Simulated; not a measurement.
Records of electronic-structure calculations.

### PC2N, from a guessed structure to a relaxed one

Symmetry: P-3m1, No. 164, trigonal system. The conventional cell has a = 2.779 Å, b = 2.779 Å, c = 4.704 Å, α = 90.00°, β = 90.00°, γ = 120.00°. P has 6 C at 1.94 Å nearest. Nearest to N lie 6 C at 2.04 Å. C has 3 P at 1.94 Å nearest. Farther neighbours and most contacts between anions are not listed.

- method: DFT, PBE, plane-wave PAW, files of the set soft_1, scalar-relativistic, no spin, cell and ions relaxed at zero pressure; PAW set soft_1
- program: unnamed code
- settings: cutoff 420 eV, 11×11×4 k-mesh, Fermi-Dirac occupations, smearing width 0.05 eV, PAW set soft 1
- cost: 1 run, 9.7 s in all on 4 threads of Intel Xeon Platinum 8375C at 2.90GHz (Ice Lake), shared host (the runs of this entry)
- space group, relaxed: P-3m1
- conventional cell: a = 2.779, b = 2.779, c = 4.704 Å; α = 90.0°, β = 90.0°, γ = 120.0°
- volume per atom: 7.87 Å³ (guess 13.75)

PC2N relaxes to P-3m1 with a = 2.779, b = 2.779 and c = 4.704 Å. The guessed volume was 75 % too large.

[Hosts, paths, dates, database ids (printed as entryN), source tags and the programs' standing remarks are cut or masked in the printed files.]
